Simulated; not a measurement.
# Simulated STM of Pb(210), part 2 of 3

What would an STM show on Pb(210) at several biases?

Plane-wave DFT, PBE-D3(BJ), built-in PAW (the session's first sound run).

So far, work function, upper face (eV): step 2 (relaxing the slab) 3.75.

### Step 3. Images and spectra

This step: plane-wave DFT, PBE-D3(BJ), built-in PAW; Tersoff-Hamann images.

In the Tersoff-Hamann model the current follows the density of the states between the Fermi level and the bias, at the tip's place. That density is a faint tail, so the mesh is dense, empty bands are added and converged tightly, and narrow windows give the spectrum.

The input, input.yaml:

```yaml
crystal:
  lattice:
    - [4.95, 0.0, 0.0]
    - [-2.475, 5.53426824, 0.0]
    - [0.0, 0.0, 25.8548291909]
  atoms:
    - { symbol: Pb, position: [0.1, 0.2, 0.3287586987] }
    - { symbol: Pb, position: [0.8, 0.6, 0.371569024] }
    - { symbol: Pb, position: [0.5, 0.0, 0.4143793494] }
    - { symbol: Pb, position: [0.2007253157, 0.3975902398, 0.4529317817] }
    - { symbol: Pb, position: [0.9037047437, 0.7979095513, 0.5001841387] }
    - { symbol: Pb, position: [0.6061231564, 0.1983912352, 0.5445223703] }
    - { symbol: Pb, position: [0.3094987379, 0.6002572615, 0.5856511322] }
    - { symbol: Pb, position: [0.0117547243, 0.0064522835, 0.6288416603] }
    - { symbol: Pb, position: [0.7183431323, 0.4139502329, 0.6669684149] }
kpoints:
  mp_grid: { grid: [14, 12, 1] }
hamiltonian:
  xc: pbe
  dispersion: d3bj
scf:
  occupations: { method: fermi_dirac, width: 0.05 }
  convergence: { dr2_threshold: 1.0e-09 }
  n_extra_bands: 20
efield:
  axis: 3
  dipole_correction: true
  ramp_position: 0.97
  ramp_width: 0.06
output:
  band_densities:
    - { e_range: [-0.2, 0] }
    - { e_range: [-0.7, 0] }
    - { e_range: [-1.5, 0] }
    - { e_range: [0, 0.2] }
    - { e_range: [0, 0.7] }
    - { e_range: [0, 1.5] }
    - { e_range: [-2.0, -1.8] }
    - { e_range: [-1.8, -1.6] }
    - { e_range: [-1.6, -1.4] }
    - { e_range: [-1.4, -1.2] }
    - { e_range: [-1.2, -1.0] }
    - { e_range: [-1.0, -0.8] }
    - { e_range: [-0.8, -0.6] }
    - { e_range: [-0.6, -0.4] }
    - { e_range: [-0.4, -0.2] }
    - { e_range: [0.2, 0.4] }
    - { e_range: [0.4, 0.6] }
    - { e_range: [0.6, 0.8] }
    - { e_range: [0.8, 1.0] }
    - { e_range: [1.0, 1.2] }
    - { e_range: [1.2, 1.4] }
    - { e_range: [1.4, 1.6] }
    - { e_range: [1.6, 1.8] }
    - { e_range: [1.8, 2.0] }
  band_residual_tolerance: 0.0001
  dos: { projected: true, e_range: [-5, 4] }
  write_potential: true
  write_density: true
  volumetric_format: npy
```

Run with:

```sh
dft run input.yaml --threads 4 --pin off --max-ram 6144MiB --backend cpu --events-out ev --progress --plain --runs-dir out
```

Numbers of over 12 decimals in the logs are rounded to 6 here.

The log of the run:

```text
[...]
Crystal: 9 atoms, lattice volume = 708.283 Å³
Basis set: ecut = 420 eV, 13821 PW (Γ)
Bands: 83, of which v1, the nominal top of the filled ones, is band 63 counted from 1 (62 counted from 0)
Symmetry: 1 space group operations
[...]
k-points: 86 of 168 (time reversal used)
[...]
SCF iter   1: F=—  HF=-107159.176637 eV  |F-HF|=—  |Δ(HF+E_count)|=         —  Δρ=9.45e-4  dr2=5.13e-2  ethr=1.77e-3  p=-0.004 e·Å  D=-1.06e-3 V/Å  ΔV_dip=0.03 eV  dr2_dipole=1.49e-5  V_vac-E_F(+/−)=3.63/3.60 eV  ⟨swp⟩=6.8  Hψ=29988  notcnv=0  defer=398
[...]
SCF iter   9: F=-107159.177969 eV  HF=-107159.177969 eV  |F-HF|=1.60e-10  |Δ(HF+E_count)|=  6.11e-10  Δρ=1.35e-7  dr2=1.56e-10  ethr=1.00e-12  p=-0.004 e·Å  D=-9.33e-4 V/Å  ΔV_dip=0.02 eV  dr2_dipole=3.34e-12  V_vac-E_F(+/−)=3.78/3.75 eV  ⟨swp⟩=16.2  Hψ=36864  notcnv=0
SCF 1 converged in 9 iterations: F = -107159.177969 eV  dr2 = 1.56e-10
[...]
WARN: The output density's exchange-correlation potential varies sharply where the density is thin. Do not read a vacuum level from v_tot or v_xc, or from such a field of the output density. On a cell that repeats whose density bears no net charge and no dipole along the vacuum's axis use v_es (v_loc + v_h of the components); under efield.dipole_correction with no amplitude use v_es + v_field, which holds any externa [...]
SCF converged after 9 iterations
Free energy (F): -107159.177969 eV
[...]
Internal energy: -107159.130895 eV  (E = F + TS)
E sigma→0 (E₀):  -107159.154432 eV
Entropy (-TS):   -0.047074 eV (-5.230 meV/atom)
Fermi energy:    1.905690 eV
Dipole field:    D = -0.000935 V/Å  (p = -0.003658 e·Å, saw-weighted, corrected)
Work function:   Φ+ = 3.7774 eV   Φ− = 3.7532 eV
[...]
--- Band table (eV; the first three rows and the last of 86) ---
  k-point 0: bands = [... 59 lower, 0.6192, 0.8358, 0.9598, 1.2840, 1.5435, 1.7476, 2.4006, 2.7913, ... 16 higher]
  k-point 1: bands = [... 59 lower, 0.8961, 0.9804, 1.0297, 1.0959, 1.6719, 2.0512, 2.3771, 2.6372, ... 16 higher]
  k-point 2: bands = [... 59 lower, 0.7088, 0.8513, 1.2385, 1.6396, 1.9935, 2.3445, 2.3905, 2.5750, ... 16 higher]
  k-point 85: bands = [... 59 lower, 0.4620, 1.0605, 1.5152, 1.5670, 2.1430, 2.1685, 2.5114, 2.6834, ... 16 higher]
--- Band densities, each state counted as filled ---
  window                                       electrons  max residual (eV)  cut levels
  e_range: [-0.2, 0]                            1.321429             5.7e-6           0
  e_range: [-0.7, 0]                            3.940476             5.7e-6           0
  e_range: [-1.5, 0]                            8.404762             5.7e-6           0
  e_range: [0, 0.2]                             0.880952             4.5e-5           0
  e_range: [0, 0.7]                             3.666667             5.0e-5           0
  e_range: [0, 1.5]                             8.285714             5.0e-5           0
  e_range: [-2, -1.8]                           1.178571             1.8e-6           0
  e_range: [-1.8, -1.6]                         1.440476             1.8e-6           0
  e_range: [-1.6, -1.4]                         1.071429             1.5e-6           0
  e_range: [-1.4, -1.2]                         1.214286             1.9e-6           0
  e_range: [-1.2, -1]                           1.202381             1.6e-6           0
  e_range: [-1, -0.8]                           1.119048             1.5e-6           0
  e_range: [-0.8, -0.6]                         0.690476             1.3e-6           0
  e_range: [-0.6, -0.4]                         0.904762             2.5e-6           0
  e_range: [-0.4, -0.2]                         1.250000             2.7e-6           0
  e_range: [0.2, 0.4]                           0.904762             5.0e-5           0
  e_range: [0.4, 0.6]                           1.059524             4.0e-5           0
  e_range: [0.6, 0.8]                           1.357143             3.5e-5           0
  e_range: [0.8, 1]                             1.190476             3.5e-5           0
  e_range: [1, 1.2]                             0.857143             3.3e-5           0
  e_range: [1.2, 1.4]                           1.202381             3.5e-5           0
  e_range: [1.4, 1.6]                           1.369048             3.5e-5           0
  e_range: [1.6, 1.8]                           1.630952             3.2e-5           0
  e_range: [1.8, 2]                             1.380952             2.9e-5           0
```

Wall time 3.8 min (4 threads of Arm Neoverse V1, shared host); peak memory 5 GiB; 15 min of CPU time.

This step gave:

| Property | Result |
| --- | --- |
| energy at zero smearing | -107159.1544 eV |
| work function, upper face | 3.777 eV |
| work function, lower face | 3.753 eV |
| dipole along the normal | -0.003658 e·Å |
| decay constant at -0.2 V | 1.062 Å⁻¹ |
| decay constant at -0.7 V | 1.070 Å⁻¹ |
| decay constant at -1.5 V | 1.107 Å⁻¹ |
| decay constant at +0.2 V | 1.009 Å⁻¹ |
| decay constant at +0.7 V | 0.9805 Å⁻¹ |
| decay constant at +1.5 V | 0.9077 Å⁻¹ |
| step between the vacuum levels | 0.02416 eV |

Tip height over the top atom over a1 and a2. Constant current at the density 6.810e-05 e/Å^3, sample bias +0.2 V.

Values in Å, 12 rows by 16 columns, each cell a mean:
```
2.53 2.52 2.50 2.48 2.46 2.44 2.42 2.41 2.41 2.41 2.42 2.44 2.46 2.48 2.51 2.52
2.56 2.53 2.47 2.39 2.29 2.18 2.07 2.02 2.04 2.12 2.23 2.33 2.43 2.50 2.55 2.57
2.72 2.65 2.56 2.43 2.28 2.11 1.98 1.96 2.09 2.25 2.41 2.54 2.64 2.71 2.74 2.75
2.92 2.84 2.72 2.58 2.43 2.29 2.24 2.30 2.46 2.62 2.75 2.86 2.93 2.97 2.99 2.97
3.09 2.99 2.88 2.74 2.62 2.55 2.58 2.68 2.83 2.95 3.05 3.13 3.18 3.20 3.19 3.16
3.19 3.09 2.97 2.86 2.79 2.78 2.86 2.97 3.09 3.19 3.27 3.32 3.34 3.34 3.32 3.27
3.21 3.11 3.01 2.93 2.91 2.95 3.04 3.15 3.25 3.33 3.39 3.42 3.43 3.41 3.37 3.31
3.17 3.07 2.99 2.95 2.97 3.05 3.14 3.24 3.33 3.39 3.42 3.44 3.43 3.40 3.34 3.27
3.06 2.98 2.93 2.93 2.98 3.07 3.16 3.24 3.31 3.36 3.38 3.38 3.35 3.31 3.24 3.16
2.90 2.85 2.83 2.87 2.93 3.01 3.09 3.16 3.21 3.24 3.25 3.23 3.19 3.13 3.06 2.98
2.72 2.70 2.72 2.75 2.81 2.87 2.93 2.98 3.02 3.03 3.02 2.99 2.95 2.89 2.82 2.77
2.58 2.58 2.59 2.60 2.62 2.65 2.68 2.70 2.72 2.71 2.70 2.67 2.65 2.62 2.60 2.59
```
Columns: a1 from 0 to 0.944; rows upwards: a2 from 0 to 0.978.

Tip height over the top atom over a1 and a2. Constant current at the density 2.565e-04 e/Å^3, sample bias +0.7 V.

Values in Å, 12 rows by 16 columns, each cell a mean:
```
2.61 2.61 2.60 2.59 2.58 2.57 2.56 2.56 2.56 2.56 2.56 2.57 2.58 2.59 2.60 2.61
2.67 2.64 2.59 2.53 2.47 2.40 2.35 2.33 2.34 2.39 2.45 2.52 2.58 2.63 2.66 2.67
2.81 2.75 2.67 2.57 2.46 2.36 2.29 2.29 2.37 2.47 2.58 2.68 2.76 2.81 2.84 2.84
2.98 2.90 2.80 2.68 2.55 2.45 2.42 2.47 2.60 2.73 2.85 2.94 3.00 3.04 3.05 3.03
3.11 3.02 2.91 2.78 2.67 2.61 2.64 2.74 2.88 3.00 3.10 3.17 3.21 3.23 3.22 3.18
3.18 3.08 2.96 2.85 2.78 2.78 2.86 2.97 3.10 3.20 3.27 3.32 3.35 3.35 3.32 3.27
3.18 3.08 2.97 2.89 2.87 2.92 3.02 3.13 3.24 3.32 3.37 3.40 3.41 3.39 3.35 3.28
3.12 3.02 2.94 2.90 2.93 3.01 3.11 3.21 3.30 3.36 3.40 3.41 3.40 3.37 3.31 3.23
3.01 2.92 2.88 2.89 2.94 3.03 3.13 3.21 3.28 3.32 3.34 3.34 3.31 3.26 3.20 3.11
2.86 2.81 2.81 2.84 2.91 2.99 3.07 3.13 3.19 3.21 3.21 3.20 3.16 3.10 3.02 2.94
2.73 2.71 2.73 2.77 2.82 2.88 2.94 2.98 3.01 3.02 3.01 2.98 2.94 2.88 2.82 2.77
2.64 2.64 2.65 2.66 2.69 2.71 2.74 2.76 2.77 2.77 2.75 2.73 2.70 2.68 2.66 2.64
```
Columns: a1 from 0 to 0.944; rows upwards: a2 from 0 to 0.978.

Tip height over the top atom over a1 and a2. Constant current at the density 2.388e-04 e/Å^3, sample bias -0.7 V.

Ten even steps from '_' (2.31 Å) to '@' (3.42 Å):
```
::::::::::::----------------::::::::
----::::::::::::::::::::::::::::----
----::::::......__......::::::------
==----::....________....::------====
====--::::..________..::----========
++====--::..______..::--====++++++++
**++==--::..____..::--==++**********
****++==::......::--==++**##########
##**++==--::::::--==++**##%%%%%%%%##
##**++==--::::--==++**##%%%%%%%%%%%%
##**++==------==++**##%%@@@@@@@@@@%%
##**++==----==++**##%%@@@@@@@@@@@@%%
##**++======++**##%%%%@@@@@@@@@@@@%%
##**++======++**##%%@@@@@@@@@@@@%%%%
**++======++**##%%%%@@@@@@@@@@@@%%##
**++======++**##%%%%@@@@@@@@@@%%%%##
++========++**##%%%%@@@@@@@@%%%%##**
====----==++**####%%%%%%%%%%####**++
==------==++****####%%%%######**++==
--------====++****######******++====
----------==++++++******++++++==----
::::--------======++++++======------
::::::::------------------------::::
```
Columns: a1 from 0 to 0.944; rows upwards: a2 from 0 to 0.978.

Tip height over the top atom over a1 and a2. Constant current at the density 3.312e-06 e/Å^3, sample bias -0.7 V.

Ten even steps from '_' (4.79 Å) to '@' (5.23 Å):
```
__________....................______
____________________________________
......______________________........
::......________________......::::::
--::::....____________..::::--------
==----::..________....::----========
++==--::::........::::--==++++++++++
++++==--::......::--====++**********
**++==----::::::--==++****##########
##**++==--------==++**####%%%%%%%%##
##**++==------==++**##%%%%@@@@@@%%%%
##**++==----==++**##%%%%@@@@@@@@%%%%
##**++========++**##%%@@@@@@@@@@%%%%
**++========++**##%%@@@@@@@@@@@@%%##
**++==--====++**##%%@@@@@@@@@@%%%%##
++==------==++**##%%%%@@@@@@%%%%##**
==--------==++**##%%%%%%%%%%%%##**++
--::::::--==++****####%%%%####**++==
::::::::::--==++****####****++++==--
........::--====++++****++++==----::
..__....::::--==============--::::..
______....::::------------::::....__
________......::::::::::::......____
```
Columns: a1 from 0 to 0.944; rows upwards: a2 from 0 to 0.978.

Density over a1 and a2. Constant height 5 Å over the top atom, sample bias -1.5 V.

Ten even steps from '_' (2.57 × 1e-6 e/Å³) to '@' (7.10 × 1e-6 e/Å³):
```
______________............__________
____________________________________
....__________________________......
......____________________..........
::......________________......::::::
::::....______________....::::------
--::::....________....::::----====--
==--::::....____....::--====++++++==
====--::........::::--==++********++
++==--::::....::::--==++**########**
++==--::::::::----==++####%%%%%%##**
++==----::::----==++##%%%%@@@@@@%%##
++==----::----==++**##%%@@@@@@@@%%##
++==----------==**##%%@@@@@@@@%%##**
==----------==++**##%%@@@@@@@@%%##**
==----::----==++**##%%%%@@%%%%##**++
--::::::::--==++**####%%%%####**++==
::::::::::--====++****####**++++==--
::....::::::--====++++++++++====--::
........::::----============--::::..
..........::::::----------::::::....
______........::::::::::::........__
__________....................______
```
Columns: a1 from 0 to 0.944; rows upwards: a2 from 0 to 0.978.

The local density of states 4 A over the top atom by energy, zero at the Fermi level; values in e/(Å³ eV):

| energy (eV) | mean over the cell | over Pb (atom 9) |
| --- | --- | --- |
| -1.90 | 4.7e-6 | 1.1e-5 |
| -1.70 | 9.4e-6 | 2.0e-5 |
| -1.50 | 1.1e-5 | 2.1e-5 |
| -1.30 | 1.2e-5 | 2.7e-5 |
| -1.10 | 1.1e-5 | 2.6e-5 |
| -0.90 | 1.4e-5 | 2.6e-5 |
| -0.70 | 9.4e-6 | 1.6e-5 |
| -0.50 | 2.4e-5 | 4.6e-5 |
| -0.30 | 5.1e-5 | 1.0e-4 |
| -0.10 | 6.2e-5 | 1.4e-4 |
| 0.10 | 4.6e-5 | 9.7e-5 |
| 0.30 | 5.1e-5 | 9.4e-5 |
| 0.50 | 5.3e-5 | 1.0e-4 |
| 0.70 | 5.3e-5 | 1.0e-4 |
| 0.90 | 7.2e-5 | 1.5e-4 |
| 1.10 | 6.4e-5 | 1.2e-4 |
| 1.30 | 1.7e-4 | 2.6e-4 |
| 1.50 | 2.3e-4 | 3.5e-4 |
| 1.70 | 3.7e-4 | 7.0e-4 |
| 1.90 | 3.5e-4 | 6.8e-4 |

States from -0.7 to 0 eV. Planar mean of the window's density against height over the top atom:

| height over the top atom (Å) | planar mean of the window's density (e/Å³) |
| --- | --- |
| 1.50 | 0.00453 |
| 1.75 | 0.00291 |
| 2.00 | 0.00181 |
| 2.25 | 0.00111 |
| 2.50 | 6.7e-4 |
| 2.75 | 4.0e-4 |
| 3.00 | 2.4e-4 |
| 3.25 | 1.4e-4 |
| 3.50 | 8.4e-5 |
| 3.75 | 4.9e-5 |
| 4.00 | 2.9e-5 |
| 4.25 | 1.7e-5 |
| 4.50 | 9.8e-6 |
| 4.75 | 5.7e-6 |
| 5.00 | 3.3e-6 |
| 5.25 | 1.9e-6 |
| 5.50 | 1.1e-6 |
| 5.75 | 6.5e-7 |
| 6.00 | 3.7e-7 |
| 6.25 | 2.2e-7 |
| 6.50 | 1.2e-7 |
| 6.75 | 7.1e-8 |
| 7.00 | 4.1e-8 |

Projected DOS per atom over height of the atomic layer and energy from the Fermi level. Layers: Pb Pb Pb Pb Pb Pb Pb Pb Pb from below.

Ten even steps from '_' (0.00 states/eV) to '@' (1.16 states/eV), each cell a mean:
```
==****++++++****++
==****++++++****==
********++**++++**
##******++****++**
@@##**@@**%%++##@@
@@++==++**++==**%%
##++++======++++**
##++==--++--==++**
##++====++====++##
%%==----==--====%%
%%++==------==++%%
++==----::----==++
****==++==++==****
++****++==++++**++
==**************==
==++##########++==
::----==++====--::
..::::------::::..
______....________
__________________
__________________
__________________
```
Columns: height of the atomic layer (Å) from 8.5 to 17.2 (not evenly spaced); rows upwards: energy from the Fermi level (eV) from -4.97 to 3.92.

Band density in the ca plane at fractional y = 0.000, with atoms of Pb within 0.2 Å of it.

Ten steps, logarithmic in the rise over the least value, from '0' (0.00 × 1e-2 Å⁻³) to '9' (1.14 × 1e-2 Å⁻³), each cell a mean:
```
46789999998765678988666789788777754321000000
45788999988766678888766788877777654321000000
35678888888777777887777778888877654321000000
34566777888877887777777777777776654321100000
23445667788777887666777777666666554321100000
22344556787888888656778876666666554321100000
22344556777888888656778876666666554321100000
23345566787788888666777776666666554321100000
33456677788778887777777777777776554321100000
34567888888777777777777777888777654321000000
45678999988766678887766788887777654321000000
46789999998765678888666789888777654321000000
56789999998765678987656789799877754321000000
```
Columns run along c (16.0 Å, from fractional 0.24 to 0.86 of the cell), rows up along a (5.0 Å). Atoms in or near the plane, at fractional coordinates: Pb at (0.41, 0.50), Pb at (0.63, 0.01).

Band density in the ca plane at fractional y = 0.000, with atoms of Pb within 0.2 Å of it.

Ten steps, logarithmic in the rise over the least value, from '0' (0.00 × 1e-2 Å⁻³) to '9' (3.30 × 1e-2 Å⁻³), each cell a mean:
```
45789999998766678887767899888888765321000000
35678999998766678887767789877788764321100000
34567888988877777777777788888887654321100000
23456778888878887777777777777776654321100000
23345667888778898766778877666666654321100000
12344567787888898766788876666666554321100000
12334566787899898766788876656666554321100000
12345567788788898766788877666666554321100000
23456677888878888766777777777776654321100000
34567788888877887777777788887777654321100000
35678899988776778887767789877788754321100000
45688999998766678887667899888788764321000000
45789999998765678887667899899878765321000000
```
Columns run along c (16.0 Å, from fractional 0.24 to 0.86 of the cell), rows up along a (5.0 Å). Atoms in or near the plane, at fractional coordinates: Pb at (0.41, 0.50), Pb at (0.63, 0.01).

Band density in the ca plane at fractional y = 0.000, with atoms of Pb within 0.2 Å of it.

Ten steps, logarithmic in the rise over the least value, from '0' (0.000 Å⁻³) to '9' (0.072 Å⁻³), each cell a mean:
```
35678999988766677888777899799888764321000000
34678899988776677777777889877888754321000000
24567888888777777777777788888887654321000000
23456777888888887767777777888877654321000000
12345667788778888777788777777766544321000000
12234566787888898777888777666666543321000000
12234566787888898777888777666666543321000000
12344567788788898777888777777766543321000000
23455677888878887767777777788776654321000000
23466788888888877777777788888887654321000000
34577888888777777777777889887888754321000000
35678999988766677887777899788788764321000000
35688999988766678888777898899888764321000000
```
Columns run along c (16.0 Å, from fractional 0.24 to 0.86 of the cell), rows up along a (5.0 Å). Atoms in or near the plane, at fractional coordinates: Pb at (0.41, 0.50), Pb at (0.63, 0.01).

By hand: a state at energy E under a flat barrier decays with κ = 0.512 √(barrier in eV) Å⁻¹. For the window at +0.2 V the mean barrier is 3.78 − (+0.10) = 3.68 eV, so κ = 0.98 Å⁻¹ for states at the zone centre; the fit gives 1.01 Å⁻¹. It is larger, as for states with momentum along the surface, which decay faster.

Over the biases and setpoints the corrugation runs from 0.43 to 1.6 Å.

(Continued in part 3 of 3.)

[Logs are printed without paths, hosts, clocks, repeated set-up lines and the standing remarks that a program may print on its own settings, such as how far it seeks lower states.]

[Hosts, paths, dates, database ids (printed as entryN), source tags and the programs' standing remarks are cut or masked in the printed files.]
